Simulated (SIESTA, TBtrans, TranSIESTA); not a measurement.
# Green-function transport: two Pb(111) faces with their outer planes 3.7 Å apart

Aim: the current through two Pb(111) faces with their outer planes 3.7 Å apart as the bias grows, with the potential solved under bias. The current runs along the third cell vector; the first and last atoms are layers of the leads.

Calculated with SIESTA 5.4.2, TranSIESTA 5.4.2 and TBtrans 5.4.2; PBEsol, numerical atomic orbitals (DZP), PseudoDojo norm-conserving files converted to PSML; Green functions with half-infinite leads, in the first sound run; inputs show where later runs differ.

### 1. Set-up

The cell holds 12 atoms: 12 Pb. Its edges and angles: a = 3.557 Å, b = 3.557 Å, c = 35.645 Å, α = 90.0°, β = 90.0°, γ = 60.0°. Regions: left electrode layer, 3 atoms (3 Pb); scattering region, 6 atoms (6 Pb); right electrode layer, 3 atoms (3 Pb). The structure's axis is c.

Coordinates:

```cif
data_structure
_symmetry_space_group_name_H-M 'P 1'
_symmetry_Int_Tables_number 1
_cell_length_a 3.5567
_cell_length_b 3.5567
_cell_length_c 35.6448
_cell_angle_alpha 90.000
_cell_angle_beta 90.000
_cell_angle_gamma 60.000
_cell_volume 390.51
loop_
_atom_site_label
_atom_site_type_symbol
_atom_site_fract_x
_atom_site_fract_y
_atom_site_fract_z
_atom_site_occupancy
Pb1 Pb 0.00000 0.00000 0.04074 1
Pb2 Pb 0.33333 0.33333 0.12221 1
Pb3 Pb 0.66667 0.66667 0.20368 1
Pb4 Pb 0.00000 0.00000 0.28515 1
Pb5 Pb 0.33333 0.33333 0.36663 1
Pb6 Pb 0.66667 0.66667 0.44810 1
Pb7 Pb 0.00000 0.00000 0.55190 1
Pb8 Pb 0.33333 0.33333 0.63337 1
Pb9 Pb 0.66667 0.66667 0.71485 1
Pb10 Pb 0.00000 0.00000 0.79632 1
Pb11 Pb 0.33333 0.33333 0.87779 1
Pb12 Pb 0.66667 0.66667 0.95926 1
```

### 2. The electrode

The half-infinite leads enter through self-energies, which come from the Hamiltonian of one bulk principal layer. This run also gives the lead's Fermi level, to which the junction is matched.

File ELEC.fdf:

```
SystemLabel ELEC
NumberOfAtoms 3
NumberOfSpecies 1
%block ChemicalSpeciesLabel
  1 82 Pb
%endblock ChemicalSpeciesLabel
LatticeConstant 1.0 Ang
%block LatticeVectors
  3.556747 0.000000 0.000000
  1.778374 3.080233 0.000000
  0.000000 0.000000 8.712216
%endblock LatticeVectors
AtomicCoordinatesFormat Ang
%block AtomicCoordinatesAndAtomicSpecies
  0.000000 0.000000 1.452036 1
  1.778374 1.026744 4.356108 1
  3.556747 2.053489 7.260180 1
%endblock AtomicCoordinatesAndAtomicSpecies
XC.Functional GGA
XC.Authors PBEsol
PAO.BasisSize DZP
PAO.EnergyShift 0.01 Ry
PAO.SplitNorm 0.15
Mesh.Cutoff 250 Ry
ElectronicTemperature 300 K
Spin non-polarized
MaxSCFIterations 200
SCF.MustConverge true
SCF.DM.Tolerance 0.0001
SCF.H.Tolerance 0.001 eV
SCF.Mixer.Method Pulay
SCF.Mixer.Weight 0.05
SCF.Mixer.History 10
WriteMullikenPop 1
%block kgrid.MonkhorstPack
  8 0 0 0.0
  0 8 0 0.0
  0 0 12 0.0
%endblock kgrid.MonkhorstPack
Diag.ParallelOverK true
TS.HS.Save true
TS.DE.Save true
```

The run is started by

```console
$ OMP_NUM_THREADS=1 mpirun -n 4 siesta ELEC.fdf > main.lead.out
```

Output:

```text
[set-up: chosen lines alone; mixer, timer, moment and ruler lines and repeats of a warning are left out throughout]
                           *  WELCOME TO SIESTA  *
reinit: Reading from file ELEC.fdf
reinit: System Label: ELEC
Semicore shell(s) with 10 electrons included in the valence for Pb
%block PAO.Basis                 # Define Basis set
# WARNING: This information might be incomplete!
Pb                    4                    # Species label, number of l-shells
 n=6   0   2                         # n, l, Nzeta
   5.447      3.940
   1.000      1.000
 n=6   1   2                         # n, l, Nzeta
   7.565      5.602
   1.000      1.000
 n=5   2   1                         # n, l, Nzeta
   3.677
   1.000
 n=6   2   1                         # n, l, Nzeta
   7.565
   1.000
%endblock PAO.Basis
siesta: System type = bulk
initatomlists: Number of atoms, orbitals, and projectors:      3    54    54
redata: Spin configuration                          = none
redata: Mesh Cutoff                                 =   250.0000 Ry
redata: Max. number of SCF Iter                     =      200
Total number of electrons:    42.000000
siesta: k-grid: Number of k-points = 424
Attempting to read DM from file... Failed...
InitMesh: MESH = 30 x 30 x 90 = 81000
InitMesh: Mesh cutoff (required, used) =   250.000   262.167 Ry
[...]
iscf     Eharris(eV)        E_KS(eV)     FreeEng(eV)     dDmax    Ef(eV) dHmax(eV)
   scf:    1    -5736.602476    -5733.417051    -5733.420522  0.557662 -3.067631  2.829397
   scf:    2    -5733.560311    -5733.489094    -5733.492583  0.012471 -3.084137  2.626113
   scf:    3    -5734.229154    -5733.918419    -5733.922844  0.134823 -3.300343  0.056226
   scf:    4    -5733.915846    -5733.917401    -5733.921912  0.008354 -3.317384  0.130278
   scf:    5    -5733.919396    -5733.918510    -5733.922966  0.005516 -3.311413  0.017073
   scf:    6    -5733.918527    -5733.918518    -5733.922973  0.000170 -3.311221  0.013594
   scf:    7    -5733.918554    -5733.918538    -5733.922984  0.000635 -3.310496  0.000068
mix: Pulay -- inversion failed, > SVD [rank/size] 3 / 6
   scf:    8    -5733.918538    -5733.918538    -5733.922985  0.000012 -3.310486  0.000150
SCF Convergence by DM+H criterion
max |DM_out - DM_in|         :     0.0000118414
max |H_out - H_in|      (eV) :     0.0001501067
SCF cycle converged after 8 iterations
[...]
siesta: E_KS(eV) =            -5733.9185
[...]
Max    0.000000    constrained
[...]
siesta: Final energy (eV):
siesta:  Band Struct. =    -714.580246
siesta:       Kinetic =    2796.495242
siesta:       Hartree =    1052.562942
siesta:         Edftu =       0.000000
siesta:       Eso     =       0.000000
siesta:    Ext. field =       0.000000
siesta:         Exch. =   -1502.024732
siesta:         Corr. =    -111.903474
siesta:     Bulk bias =       0.000000
siesta:   Exch.-corr. =   -1613.928205
siesta:  Ion-electron =   -4694.267381
siesta:       Ion-ion =   -3274.781135
siesta:       Ekinion =       0.000000
siesta: D3 dispersion =       0.000000
siesta:         Total =   -5733.918538
siesta:         Fermi =      -3.310486
[...]
WARNING: BASIS_ENTHALPY and BASIS_HARRIS_ENTHALPY files are deprecated. They will be removed in future releases.
[...]
Mulliken Atomic Populations:
Atom #   charge [q] valence [e]  Species
     1     0.000000   14.000000  Pb
     2    -0.000000   14.000000  Pb
     3    -0.000000   14.000000  Pb
--------------------
 Total    -0.000000
[...]
Job completed
Job completed
```

Elapsed: 5 s, on 4 MPI ranks of Arm Neoverse V2, shared host; peak memory 0.66 GiB.

Numbers from this step:

```yaml
free_energy: -5733.9230 eV
fermi_energy: -3.310 eV
orbitals: 54
largest_coupling_past_the_next_principal_layer: 0 eV
```

SIESTA lists orbital radii in bohr. The longest on the lead's atoms, 7.57 bohr, is 4.00 Å, so two such orbitals overlap up to 8.01 Å; the nearest atoms of layers two apart are 11.80 Å apart. The projectors of the pseudopotentials let the Hamiltonian reach a little farther than the overlap.

A principal layer may touch only the next one. The stored Hamiltonian has no element past the next layer.

### 3. The junction at zero bias

This step: PBEsol, numerical atomic orbitals (DZP), PseudoDojo norm-conserving files converted to PSML; open system by non-equilibrium Green functions (TranSIESTA 5.4.2).

Now the junction itself. A periodic cycle gives a start, then the density is found from Green functions with open boundaries, summed on a complex contour that starts below the deepest valence shell.

File DEV.fdf:

```
SystemLabel DEV
NumberOfAtoms 12
NumberOfSpecies 1
%block ChemicalSpeciesLabel
  1 82 Pb
%endblock ChemicalSpeciesLabel
LatticeConstant 1.0 Ang
%block LatticeVectors
  3.556747 0.000000 0.000000
  1.778374 3.080233 0.000000
  0.000000 0.000000 35.644790
%endblock LatticeVectors
AtomicCoordinatesFormat Ang
%block AtomicCoordinatesAndAtomicSpecies
  0.000000 0.000000 1.452036 1
  1.778374 1.026744 4.356108 1
  3.556747 2.053489 7.260180 1
  0.000000 0.000000 10.164251 1
  1.778374 1.026744 13.068323 1
  3.556747 2.053489 15.972395 1
  0.000000 0.000000 19.672395 1
  1.778374 1.026744 22.576467 1
  3.556747 2.053489 25.480539 1
  0.000000 0.000000 28.384611 1
  1.778374 1.026744 31.288683 1
  3.556747 2.053489 34.192754 1
%endblock AtomicCoordinatesAndAtomicSpecies
XC.Functional GGA
XC.Authors PBEsol
PAO.BasisSize DZP
PAO.EnergyShift 0.01 Ry
PAO.SplitNorm 0.15
Mesh.Cutoff 250 Ry
ElectronicTemperature 300 K
Spin non-polarized
MaxSCFIterations 200
SCF.MustConverge true
SCF.DM.Tolerance 0.002
SCF.H.Tolerance 0.03 eV
TS.SCF.DM.Tolerance 0.0001
TS.SCF.H.Tolerance 2.205e-04 Ry
SCF.Mixer.Method Pulay
SCF.Mixer.Weight 0.05
SCF.Mixer.History 10
WriteMullikenPop 1
%block kgrid.MonkhorstPack
  8 0 0 0.0
  0 8 0 0.0
  0 0 2 0.0
%endblock kgrid.MonkhorstPack
%block TS.Elecs
  Left
  Right
%endblock TS.Elecs
%block TS.Elec.Left
  HS ELEC.TSHS
  DM-init bulk
  chemical-potential Left
  semi-inf-direction -A3
  electrode-position 1
  bulk true
  Eta 0.0001 eV
  Out-of-core true
  tbt.Out-of-core false
%endblock TS.Elec.Left
%block TS.Elec.Right
  HS ELEC.TSHS
  DM-init bulk
  chemical-potential Right
  semi-inf-direction +A3
  electrode-position end -1
  bulk true
  Eta 0.0001 eV
  Out-of-core true
  tbt.Out-of-core false
%endblock TS.Elec.Right
%block TS.ChemPots
  Left
  Right
%endblock TS.ChemPots
%block TS.ChemPot.Left
  mu V/2
  contour.eq
    begin
      C-Left
      T-Left
    end
%endblock TS.ChemPot.Left
%block TS.Contour.C-Left
  part circle
  from -40.0 eV + V/2 to -10 kT + V/2
  points 25
  method g-legendre
%endblock TS.Contour.C-Left
%block TS.Contour.T-Left
  part tail
  from prev to inf
  points 10
  method g-fermi
%endblock TS.Contour.T-Left
%block TS.ChemPot.Right
  mu -V/2
  contour.eq
    begin
      C-Right
      T-Right
    end
%endblock TS.ChemPot.Right
%block TS.Contour.C-Right
  part circle
  from -40.0 eV - V/2 to -10 kT - V/2
  points 25
  method g-legendre
%endblock TS.Contour.C-Right
%block TS.Contour.T-Right
  part tail
  from prev to inf
  points 10
  method g-fermi
%endblock TS.Contour.T-Right
TS.Elecs.Neglect.Principal true
TS.Contours.Eq.Pole 2.5 eV
%block TS.Contours.nEq
  neq
%endblock TS.Contours.nEq
%block TS.Contour.nEq.neq
  part line
  from -|V|/2 - 5 kT to |V|/2 + 5 kT
  delta 0.02 eV
  method mid-rule
%endblock TS.Contour.nEq.neq
Diag.ParallelOverK true
SaveElectrostaticPotential true
DM.UseSaveDM true
SolutionMethod transiesta
TS.Voltage 0 eV
TS.SCF.dQ.Converge false
TS.Contours.nEq.Eta 0.005 eV
```

The run is started by

```console
$ OMP_NUM_THREADS=1 mpirun -n 4 siesta DEV.fdf > main.scf0.out
```

Output:

```text
[set-up: chosen lines alone; mixer, timer, moment and ruler lines and repeats of a warning are left out throughout]
                           *  WELCOME TO SIESTA  *
reinit: Reading from file DEV.fdf
reinit: System Label: DEV
Semicore shell(s) with 10 electrons included in the valence for Pb
# WARNING: This information might be incomplete!
siesta: System type = bulk
initatomlists: Number of atoms, orbitals, and projectors:     12   216   216
redata: Spin configuration                          = none
redata: Mesh Cutoff                                 =   250.0000 Ry
redata: Max. number of SCF Iter                     =      200
Total number of electrons:   168.000000
siesta: k-grid: Number of k-points = 77
Electrode: Left has very few k-points in the semi-infinite direction, at least 20 is recommended.
ts: Voltage                                         =    0.0000 Volts
ts: Electronic temperature                          =  300.000000 K
ts: Solution method                                 =    BTD
ts:           >> Electrodes <<
ts: >> Left
ts:   Semi-infinite direction for electrode         = negative wrt. E3
ts:   Chemical shift                                =    0.000000 eV
ts:   Electronic temperature                        =  300.000000 K
ts:   Bulk H, S in electrode region                 =    T
ts: >> Right
ts:   Semi-infinite direction for electrode         = positive wrt. E3
ts:   Chemical shift                                =    0.000000 eV
ts:   Electronic temperature                        =  300.000000 K
ts:   Bulk H, S in electrode region                 =    T
ts:            >> Residual contour <<
ts:    Number of poles                              =   16
ts:          >> Equilibrium contour <<
 Left principal cell is perfect!
 Right principal cell is perfect!
Attempting to read DM, EDM from TSDE file... Failed...
Attempting to read DM from file... Failed...
transiesta: Initialization run using siesta
InitMesh: MESH = 30 x 30 x 360 = 324000
InitMesh: Mesh cutoff (required, used) =   250.000   262.167 Ry
[...]
iscf     Eharris(eV)        E_KS(eV)     FreeEng(eV)     dDmax    Ef(eV) dHmax(eV)
   scf:    1   -22946.669762   -22933.196318   -22933.211900  0.562288 -3.084942  4.729316
   scf:    2   -22928.421022   -22932.105205   -22932.122173  0.039412 -3.019780 22.044319
   scf:    3   -22934.230010   -22933.443940   -22933.460333  0.009924 -3.086486 10.702202
   scf:    4   -22934.556748   -22934.051110   -22934.067027  0.021597 -3.171070  5.978816
   scf:    5   -22936.132935   -22935.183937   -22935.200618  0.081571 -3.519293  3.882787
   scf:    6   -22935.494843   -22935.376733   -22935.393509  0.039268 -3.747470  0.191226
   scf:    7   -22935.389190   -22935.385342   -22935.401926  0.005738 -3.756975  0.125885
   scf:    8   -22935.373794   -22935.382322   -22935.398886  0.005832 -3.790514  0.569906
   scf:    9   -22935.380460   -22935.381492   -22935.398040  0.000784 -3.796003  0.567861
   scf:   10   -22935.387985   -22935.385080   -22935.401620  0.001951 -3.786436  0.301904
   scf:   11   -22935.385862   -22935.385760   -22935.402363  0.002558 -3.771721  0.503960
   scf:   12   -22935.355484   -22935.378658   -22935.395141  0.002734 -3.776937  1.373591
   scf:   13   -22935.385403   -22935.387007   -22935.403579  0.001289 -3.772654  0.097367
   scf:   14   -22935.387097   -22935.387100   -22935.403674  0.000358 -3.771705  0.002189
SCF Convergence by DM+H criterion
max |DM_out - DM_in|         :     0.0003577341
max |H_out - H_in|      (eV) :     0.0021885125
SCF cycle converged after 14 iterations
[...]
*  WELCOME TO TRANSIESTA  *
[...]
transiesta: Initializing bulk DM in electrodes.
[...]
transiesta: Charge distribution, target =    168.00000
Total charge                  [Q]  :    167.99577
Device                        [D]  :     83.44618
Left                          [E1] :    41.44341
Left                 / device [C1] :     0.55309
Right                         [E2] :    41.44341
Right                / device [C2] :     0.55309
Other                         [O]  :      0.55659
Excess charge                [dQ]  : -4.22773E-03
ts-q:         D        E1        C1        E2        C2         dQ
ts-q:    83.518    41.443     0.677    41.443     0.677  0.315E+00
[...]
iscf     Eharris(eV)        E_KS(eV)     FreeEng(eV)     dDmax    Ef(eV) dHmax(eV)
ts-scf:    1   -26211.001725   -26208.764738   -26208.764738  0.069824 -3.771705  3.806344
ts-q:    84.214    41.443    -2.030    41.443    -2.030 -0.440E+01
ts-scf:    2   -25766.327894   -26073.712421   -26073.712421  0.680709 -3.771705 53.359284
ts-q:    83.482    41.443     0.613    41.443     0.613  0.152E+00
ts-scf:    3   -26244.326545   -26207.376017   -26207.376017  0.708836 -3.771705  1.844268
ts-q:    83.463    41.443     0.598    41.443     0.596  0.100E+00
ts-scf:    4   -26206.523134   -26206.958199   -26206.958199  0.009779 -3.771705  1.285418
ts-q:    83.456    41.443     0.565    41.443     0.579  0.443E-01
ts-scf:    5   -26205.769263   -26206.384869   -26206.384869  0.015901 -3.771705  1.160198
ts-q:    83.456    41.443     0.570    41.443     0.570  0.403E-01
ts-scf:    6   -26206.302317   -26206.347514   -26206.347514  0.004494 -3.771705  0.487920
ts-q:    83.446    41.443     0.559    41.443     0.559  0.837E-02
ts-scf:    7   -26205.752553   -26206.058577   -26206.058577  0.005375 -3.771705  0.095808
ts-q:    83.441    41.443     0.548    41.443     0.548 -0.194E-01
ts-scf:    8   -26205.459569   -26205.767759   -26205.767759  0.004209 -3.771705  0.261006
ts-q:    83.442    41.443     0.553    41.443     0.554 -0.736E-02
ts-scf:    9   -26206.015715   -26205.889253   -26205.889253  0.003224 -3.771705  0.110156
ts-q:    83.446    41.443     0.560    41.443     0.559  0.880E-02
ts-scf:   10   -26206.202966   -26206.043239   -26206.043239  0.003295 -3.771705  0.108123
ts-q:    83.447    41.443     0.559    41.443     0.559  0.799E-02
ts-scf:   11   -26206.004905   -26206.024251   -26206.024251  0.000413 -3.771705  0.086131
ts-q:    83.446    41.443     0.557    41.443     0.557  0.319E-02
ts-scf:   12   -26205.932306   -26205.979386   -26205.979386  0.000992 -3.771705  0.027424
ts-q:    83.443    41.443     0.554    41.443     0.554 -0.520E-02
ts-scf:   13   -26205.821575   -26205.902599   -26205.902599  0.001791 -3.771705  0.073333
ts-q:    83.445    41.443     0.556    41.443     0.556  0.975E-03
ts-scf:   14   -26206.026537   -26205.963278   -26205.963278  0.001071 -3.771705  0.002496
ts-q:    83.445    41.443     0.556    41.443     0.556  0.717E-03
ts-scf:   15   -26205.958356   -26205.960874   -26205.960874  0.000055 -3.771705  0.000920
SCF Convergence by DM+H criterion
max |DM_out - DM_in|         :     0.0000551766
max |H_out - H_in|      (eV) :     0.0009204623
     Q(TS) - Q(dev)          :     0.0007171521
SCF cycle converged after 15 iterations
[...]
siesta: E_KS(eV) =           -22935.3590
[...]
Max    0.179638    constrained
[...]
Max    0.179638    constrained
[...]
transiesta: Charge distribution, target =    168.00000
Total charge                  [Q]  :    168.00072
Device                        [D]  :     83.44507
Left                          [E1] :    41.44341
Left                 / device [C1] :     0.55612
Right                         [E2] :    41.44341
Right                / device [C2] :     0.55612
Other                         [O]  :      0.55659
Excess charge                [dQ]  :  7.17152E-04
[...]
siesta: Final energy (eV):
siesta:  Band Struct. =   -2934.226282
siesta:       Kinetic =   11186.754991
siesta:       Hartree =    4536.677539
siesta:         Edftu =       0.000000
siesta:       Eso     =       0.000000
siesta:    Ext. field =       0.000000
siesta:         Exch. =   -6007.394705
siesta:         Corr. =    -447.315332
siesta:     Bulk bias =       0.000000
siesta:   Exch.-corr. =   -6454.710036
siesta:  Ion-electron =  -19508.020641
siesta:       Ion-ion =  -12696.060822
siesta:       Ekinion =       0.000000
siesta: D3 dispersion =       0.000000
siesta:         Total =  -22935.358970
ts:         E-dN  =       0.000000
ts:     Band Stru =   -1471.053805
ts:       Kinetic =    5597.500410
ts:      Ion-elec =  -17189.367964
ts:         Total =  -26205.960874
siesta:         Fermi =      -3.771705
siesta: Atomic forces (eV/Ang):
siesta:      1    0.000000    0.000000    0.001601
siesta:      2   -0.000001    0.000000   -0.006130
siesta:      3   -0.000002   -0.000002   -0.091138
siesta:      4   -0.000001   -0.000001   -0.000152
siesta:      5   -0.000000    0.000001    0.098085
siesta:      6   -0.000001   -0.000001    0.179638
siesta:      7    0.000001    0.000000   -0.179637
siesta:      8   -0.000001    0.000000   -0.098079
siesta:      9    0.000002    0.000000    0.000145
siesta:     10    0.000002    0.000002    0.091144
siesta:     11   -0.000000    0.000000    0.006124
siesta:     12    0.000000   -0.000000   -0.001602
siesta: ----------------------------------------
siesta:    Tot   -0.000001    0.000000   -0.000001
[...]
WARNING: BASIS_ENTHALPY and BASIS_HARRIS_ENTHALPY files are deprecated. They will be removed in future releases.
[...]
Mulliken Atomic Populations:
Atom #   charge [q] valence [e]  Species
     1     0.000000   14.000000  Pb
     2     0.000053   13.999947  Pb
     3     0.000185   13.999815  Pb
     4    -0.001636   14.001636  Pb
     5    -0.008928   14.008928  Pb
     6     0.009967   13.990033  Pb
     7     0.009967   13.990033  Pb
     8    -0.008928   14.008928  Pb
     9    -0.001635   14.001635  Pb
    10     0.000184   13.999816  Pb
    11     0.000053   13.999947  Pb
    12    -0.000000   14.000000  Pb
--------------------
 Total    -0.000717
[...]
Job completed
Job completed
```

Run time: 46 s. Hardware: 4 MPI ranks; peak memory 0.87 GiB.

This step gave:

- orbitals: 216
- excess charge of the open region: 7.17e-4 e

The open region is not held to a fixed charge; it ends 7.2e-4 electron over neutrality, which is small.

(Continued in part 2 of 3.)

[Logs are printed without paths, hosts, clocks, repeated set-up lines and the standing remarks that a program may print on its own settings, such as how far it seeks lower states.]

[Hosts, paths, dates, database ids (printed as entryN), source tags and the programs' standing remarks are cut or masked in the printed files.]

[The hand estimate by Mott's formula is printed only where it lies within 25 % of the full integral.]
